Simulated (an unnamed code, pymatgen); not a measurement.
# Powder pattern of CuGe

```cif
data_sample
_cell_length_a 4.04298
_cell_length_b 2.93838
_cell_length_c 4.99023
_cell_angle_alpha 90.0000
_cell_angle_beta 90.0000
_cell_angle_gamma 90.0000
_space_group_name_H-M_alt 'Pmma'
_space_group_IT_number 51
loop_
_space_group_symop_operation_xyz
  'x,y,z'
  '-x,-y,-z'
  '-x+1/2,-y,z'
  'x+1/2,y,-z'
  'x+1/2,-y,-z'
  '-x+1/2,y,z'
  '-x,y,-z'
  'x,-y,z'
loop_
_atom_site_label
_atom_site_type_symbol
_atom_site_fract_x
_atom_site_fract_y
_atom_site_fract_z
_atom_site_occupancy
  Ge1 Ge 0.750000 0.500000 0.28690 1
  Cu1 Cu 0.750000 0.000000 0.83700 1
```

The structure is made up (other elements in a known structure type) and was relaxed with DFT (PBEsol) in that symmetry; it need not be stable.

Predict the lines for X-rays of λ = 0.4592 Å, 1° to 20° (all lines), with isotropic B of 0.67 Å² (Ge) and 0.69 Å² (Cu).

```csv
2θ (°),d (Å),I,hkl
5.274,4.9902,4.2,001
8.383,3.1414,1.6,101
8.963,2.9384,0.1,010
10.405,2.5320,12.9,011
10.560,2.4951,21.5,002
12.284,2.1459,100.0,111
12.415,2.1233,25.0,102
13.043,2.0215,25.0,200
13.867,1.9019,2.6,012
14.078,1.8736,0.6,201
15.333,1.7210,2.1,112
15.848,1.6654,0.1,210
15.868,1.6634,0.2,003
16.714,1.5798,6.1,211
16.811,1.5707,10.6,202
17.168,1.5383,4.0,103
17.982,1.4692,8.9,020
18.253,1.4476,11.0,013
18.752,1.4094,0.2,021
19.082,1.3852,2.0,212
19.398,1.3628,3.9,113
19.869,1.3308,0.4,121
```

The strongest lines are 111 at 12.28°, 102 at 12.41° and 200 at 13.04°. These are simulated lines (pymatgen; kinematic powder X-ray diffraction, neutral independent atoms without anomalous dispersion, Lorentz-polarisation factor of an unpolarised beam without monochromator).

Intensity goes as |F|² × multiplicity × Lorentz-polarisation factor, with F = Σ f exp(−B s²) × Σ exp 2πi(hx + ky + lz) over the elements, s = sin θ/λ (f in electrons):

| hkl | s (Å⁻¹) | Ge: f·T × phase sum | Cu: f·T × phase sum | abs F | m | LP | I |
| --- | --- | --- | --- | --- | --- | --- | --- |
| 111 | 0.233 | 23.51 × (-1.95) | 21.49 × (-1.71) | 82.5 | 8 | 171.7 | 100.0 |
| 102 | 0.235 | 23.40 × (-0.89) | 21.39 × (-1.78) | 58.9 | 4 | 168.1 | 25.0 |
| 001 | 0.100 | 29.32 × (-0.46) | 26.89 × (1.04) | 14.5 | 2 | 941.9 | 4.2 |

For 111, |F| is 92 % of what all atoms in phase would give; for 001 it is 13 %.

Predict the lines for neutrons of λ = 1 Å, 1° to 60° (lines of intensity 0.1 or more), with isotropic B of 0.24 Å² (Ge) and 0.27 Å² (Cu).

| 2θ (°) | d (Å) | I | hkl |
| --- | --- | --- | --- |
| 11.501 | 4.9902 | 2.9 | 001 |
| 18.317 | 3.1414 | 1.0 | 101 |
| 22.778 | 2.5320 | 11.4 | 011 |
| 23.120 | 2.4951 | 18.8 | 002 |
| 26.947 | 2.1459 | 100.0 | 111 |
| 27.240 | 2.1233 | 25.5 | 102 |
| 28.641 | 2.0215 | 26.5 | 200 |
| 30.483 | 1.9019 | 2.6 | 012 |
| 30.956 | 1.8736 | 0.8 | 201 |
| 33.779 | 1.7210 | 3.1 | 112 |
| 34.986 | 1.6634 | 0.4 | 003 |
| 36.903 | 1.5798 | 8.9 | 211 |
| 37.124 | 1.5707 | 15.0 | 202 |
| 37.935 | 1.5383 | 5.7 | 103 |
| 39.793 | 1.4692 | 14.0 | 020 |
| 40.414 | 1.4476 | 18.0 | 013 |
| 41.558 | 1.4094 | 0.5 | 021 |
| 42.318 | 1.3852 | 2.8 | 212 |
| 43.047 | 1.3628 | 6.3 | 113 |
| 44.136 | 1.3308 | 0.4 | 121 |
| 45.201 | 1.3011 | 0.2 | 301 |
| 45.818 | 1.2845 | 0.5 | 203 |
| 46.524 | 1.2660 | 9.8 | 022 |
| 48.894 | 1.2082 | 16.6 | 122 |
| 49.597 | 1.1921 | 12.1 | 104 |
| 49.706 | 1.1896 | 31.0 | 311 |
| 49.759 | 1.1885 | 18.4 | 220 |
| 49.880 | 1.1858 | 8.0 | 302 |
| 50.281 | 1.1769 | 23.9 | 213 |
| 51.250 | 1.1561 | 0.6 | 221 |
| 51.623 | 1.1483 | 6.0 | 014 |
| 54.009 | 1.1012 | 0.4 | 023 |
| 54.093 | 1.0996 | 1.2 | 312 |
| 55.550 | 1.0730 | 14.1 | 222 |
| 56.147 | 1.0625 | 5.5 | 123 |
| 57.044 | 1.0471 | 2.7 | 303 |
| 59.298 | 1.0107 | 6.7 | 400 |

The strongest lines are 111 at 26.95°, 311 at 49.71° and 200 at 28.64°. These are simulated lines (pymatgen; kinematic powder neutron diffraction, constant wavelength, bound coherent scattering lengths of natural elements, Lorentz factor 1/(sin² θ cos θ), nuclear scattering alone).

Scattering powers: Ge Z = 32, b = 8.185 fm and Cu Z = 29, b = 7.718 fm.

What the underlying runs cost (CuGe), all on 4 threads of Arm Neoverse V1, shared host:

| program | run | level | atoms | k-mesh | cutoff | wall time |
| --- | --- | --- | --- | --- | --- | --- |
| pymatgen | X-ray powder pattern | – | – | – | – | 1.4 s |
| pymatgen | neutron powder pattern | – | – | – | – | 1.4 s |
| unnamed code | cell relaxation | PBEsol, spin-polarised | 4 | 7×9×6 | 420 eV | 75 s |

[Logs are printed without paths, hosts, clocks, repeated set-up lines and the standing remarks that a program may print on its own settings, such as how far it seeks lower states.]

[A formula made up here can match a known compound.]
